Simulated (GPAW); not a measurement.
# SrI2 (1T monolayer): sheet polarisability, part 2 of 2

Wanted: the sheet polarisability of SrI2 (1T monolayer), with cost.

GPAW 26.7.0; LDA and many-body steps on it, plane waves.

So far. Step 3 (RPA response): The static value is 1.36. Step 4 (RPA response, local-field cutoff (12×12×1 mesh, 366 …): The static value is 1.45.

### Step 5. RPA response, fewer bands (12×12×1 mesh, 14 bands, screening to 50 eV, broadening 0.2 eV)

Level of this step: linear response, RPA, on LDA, plane waves, PAW (GPAW).

run.py

```python
import json
import numpy as np
from gpaw.mpi import world
from gpaw.response.df import DielectricFunction

df = DielectricFunction('full.gpw',
    ecut=50,
    nbands=14,
    eta=0.2,
    frequencies={'type': 'nonlinear', 'domega0': 0.05, 'omega2': 10.0},
    intraband=False,
    truncation='2D',
    txt='df.txt')
res = {'optical': {}, 'eels': []}
for d in 'x':
    y0, y = df.get_polarizability(direction=d, xc='RPA', filename=None)
    res['optical'][d] = [y0.real, y0.imag, y.real, y.imag]
res['w'] = df.get_frequencies()
for q_c in []:
    res['eels'].append(df.get_eels_spectrum(q_c=q_c, xc='RPA', filename=None))

if world.rank == 0:
    with open('result.json', 'w') as f:
        json.dump(res, f, default=lambda x: x.tolist())
```

On the command line:

```console
$ mpirun -n 8 gpaw python run.py
```

Numbers of over 12 decimals in the logs are rounded to 6 here.

The program printed:

```text
Using integrator: PointIntegrator
NonLinearFrequencyDescriptor(from 0.000 to 39.611 eV, 301 points)
Nonperiodic BCs:  [False False  True]
Using integrator: PointIntegrator
NonLinearFrequencyDescriptor(from 0.000 to 39.611 eV, 301 points)
Nonperiodic BCs:  [False False  True]

Calculating chi0 body with:
    Ground state adapter containing:
    Number of spins: 1
    Number of kpoints: 144
    Number of irreducible kpoints: 19
    Number of completely occupied states: 12
    Number of partially occupied states: 12
    Occupied states memory: 7.91015625 M / cpu

    Linear response parametrization:
    q_c: [0.0, 0.0, 0.0]
    Number of frequency points: 301
    Planewave cutoff: 50.0
    Number of bands: 14
    Number of planewaves: 227
    Broadening (eta): 0.2
    comm.size: 8
    kncomm.size: 8
    blockcomm.size: 1

    Memory estimate of potentially large arrays:
        chi0_wGG: 236.667313 M / cpu
Integrating chi0 body.

Symmetries of q_c:
    Direct symmetries (Uq -> q): 12
    Indirect symmetries (TUq -> q): 0
In total 12 allowed symmetries.

  [... matrices ...]
19 groups of equivalent kpoints. 86.805556% reduction.

Integral kind: spectral function

Calculating chi0 optical extensions with:
    Ground state adapter containing:
    Number of spins: 1
    Number of kpoints: 144
    Number of irreducible kpoints: 19
    Number of completely occupied states: 12
    Number of partially occupied states: 12
    Occupied states memory: 7.91015625 M / cpu

    Linear response parametrization:
    Number of frequency points: 301
    Planewave cutoff: 50.0
    Number of bands: 14
    Number of planewaves: 227
    Broadening (eta): 0.2
Integrating chi0 head and wings.

Symmetries of q_c:
    Direct symmetries (Uq -> q): 12
    Indirect symmetries (TUq -> q): 0
In total 12 allowed symmetries.

  [... matrices ...]
19 groups of equivalent kpoints. 86.805556% reduction.

Integral kind: spectral function wings
```

Wall time 8.7 s (8 MPI ranks of Intel Xeon 6975P-C (Granite Rapids), shared host); peak memory 6.2 GiB; 65 s of CPU time.

This step gave:

```yaml
static_polarisability_of_the_sheet_a: 0.5618
the_same_without_local_fields: 0.6009
```

### Step 6. RPA response, scissors (12×12×1 mesh, 366 bands, screening to 50 eV, broadening 0.2 eV)

run.py, as its differences from that of step 5:

```diff
@@ -7,3 +7,3 @@
     ecut=50,
-    nbands=14,
+    nbands=366,
     eta=0.2,
@@ -12,2 +12,3 @@
     truncation='2D',
+    eshift=1.5,
     txt='df.txt')
```

On the command line:

```console
$ mpirun -n 8 gpaw python run.py
```

The program printed:

```text
Using integrator: PointIntegrator
NonLinearFrequencyDescriptor(from 0.000 to 105.605 eV, 394 points)
Nonperiodic BCs:  [False False  True]
Using integrator: PointIntegrator
NonLinearFrequencyDescriptor(from 0.000 to 105.605 eV, 394 points)
Nonperiodic BCs:  [False False  True]

Calculating chi0 body with:
    Ground state adapter containing:
    Number of spins: 1
    Number of kpoints: 144
    Number of irreducible kpoints: 19
    Number of completely occupied states: 12
    Number of partially occupied states: 12
    Occupied states memory: 7.91015625 M / cpu

[...]
Number of spins: 1
    Number of kpoints: 144
    Number of irreducible kpoints: 19
    Number of completely occupied states: 12
    Number of partially occupied states: 12
    Occupied states memory: 7.91015625 M / cpu

    Linear response parametrization:
    Number of frequency points: 394
    Planewave cutoff: 50.0
    Number of bands: 366
    Number of planewaves: 227
    Broadening (eta): 0.2
Integrating chi0 head and wings.

Symmetries of q_c:
    Direct symmetries (Uq -> q): 12
    Indirect symmetries (TUq -> q): 0
In total 12 allowed symmetries.

  [... matrices ...]
19 groups of equivalent kpoints. 86.805556% reduction.

Integral kind: spectral function wings
```

Run time: 32 s. Hardware: 8 MPI ranks; peak memory 8.7 GiB.

Numbers from this step:

* static polarisability of the sheet (Å): 1.148
* the same without local fields: 1.460

The static value is 1.15.

### Step 7. RPA response, no empty band (12×12×1 mesh, 12 bands, screening to 30 eV, broadening 0.2 eV)

run.py, as its differences from that of step 6:

```diff
@@ -6,4 +6,4 @@
 df = DielectricFunction('full.gpw',
-    ecut=50,
-    nbands=366,
+    ecut=30,
+    nbands=12,
     eta=0.2,
@@ -12,3 +12,2 @@
     truncation='2D',
-    eshift=1.5,
     txt='df.txt')
```

On the command line:

```console
$ mpirun -n 8 gpaw python run.py
```

The program printed:

```text
Using integrator: PointIntegrator
NonLinearFrequencyDescriptor(from 0.000 to 33.610 eV, 282 points)
Nonperiodic BCs:  [False False  True]
Using integrator: PointIntegrator
NonLinearFrequencyDescriptor(from 0.000 to 33.610 eV, 282 points)
Nonperiodic BCs:  [False False  True]

Calculating chi0 body with:
    Ground state adapter containing:
    Number of spins: 1
    Number of kpoints: 144
    Number of irreducible kpoints: 19
    Number of completely occupied states: 12
    Number of partially occupied states: 12
    Occupied states memory: 7.91015625 M / cpu

[...]
Number of spins: 1
    Number of kpoints: 144
    Number of irreducible kpoints: 19
    Number of completely occupied states: 12
    Number of partially occupied states: 12
    Occupied states memory: 7.91015625 M / cpu

    Linear response parametrization:
    Number of frequency points: 282
    Planewave cutoff: 30.0
    Number of bands: 12
    Number of planewaves: 97
    Broadening (eta): 0.2
Integrating chi0 head and wings.

Symmetries of q_c:
    Direct symmetries (Uq -> q): 12
    Indirect symmetries (TUq -> q): 0
In total 12 allowed symmetries.

  [... matrices ...]
19 groups of equivalent kpoints. 86.805556% reduction.

Integral kind: spectral function wings
```

Wall time 6 s (8 MPI ranks); peak memory 1.6 GiB.

Numbers from this step:

```
static polarisability of the sheet (Å) : 0
the same without local fields          : 0
```

The run ended normally, though the input holds a fault or crude settings.

The fault put into this input: no empty band.

### Step 8. The runs together

Times are wall times on 8 MPI ranks of Intel Xeon 6975P-C (Granite Rapids), shared host, good to a factor of about two.

The polarisability of a sheet is α = (ε − 1) L / 4π, with L the height of the cell, and does not depend on L.

| run | static polarisability (Å) | without local fields | time |
| --- | --- | --- | --- |
| RPA response | 1.36 | 1.77 | 3.6 min |
| RPA response, local-field cutoff (12×12×1 mesh, 366 bands, screening to 15 eV, broadening 0.2 eV) | 1.45 | 1.77 | 46 s |
| RPA response, fewer bands (12×12×1 mesh, 14 bands, screening to 50 eV, broadening 0.2 eV) | 0.56 | 0.60 | 8.7 s |
| RPA response, scissors (12×12×1 mesh, 366 bands, screening to 50 eV, broadening 0.2 eV) | 1.15 | 1.46 | 32 s |

### Step 9. Results

```json
{"RPA response": "static polarisability (Å) 1.36", "RPA response, local-field cutoff (12×12×1 mesh, 366 bands, screening to 15 eV, broadening 0.2 eV)": "static polarisability (Å) 1.45", "RPA response, fewer bands (12×12×1 mesh, 14 bands, screening to 50 eV, broadening 0.2 eV)": "static polarisability (Å) 0.56", "RPA response, scissors (12×12×1 mesh, 366 bands, screening to 50 eV, broadening 0.2 eV)": "static polarisability (Å) 1.15"}
```

In words: In the optical limit the electronic static polarisability (Å) is 1.36, against 1.77 without local fields. RPA response, local-field cutoff (12×12×1 mesh, 366 bands, screening to 15 eV, broadening 0.2 eV): static polarisability (Å) = 1.45. RPA response, fewer bands (12×12×1 mesh, 14 bands, screening to 50 eV, broadening 0.2 eV): static polarisability (Å) = 0.56. RPA response, scissors (12×12×1 mesh, 366 bands, screening to 50 eV, broadening 0.2 eV): static polarisability (Å) = 1.15. ε(0) converges slowly with a Γ-centred mesh, and this one is not shown settled. Unless a shift is named, the levels are those of the density functional, and only a kernel with a long-range part can bind an exciton.

[Paths, hosts, dates, memory and timing lines, banners, echoed tables and standing remarks are left out of the program output.]

[Logs are printed without paths, hosts, clocks, repeated set-up lines and the standing remarks that a program may print on its own settings, such as how far it seeks lower states.]

[Runs of the session that timed out or met a known fault of the program may be left out.]

[Hosts, paths, dates, database ids (printed as entryN), source tags and the programs' standing remarks are cut or masked in the printed files.]
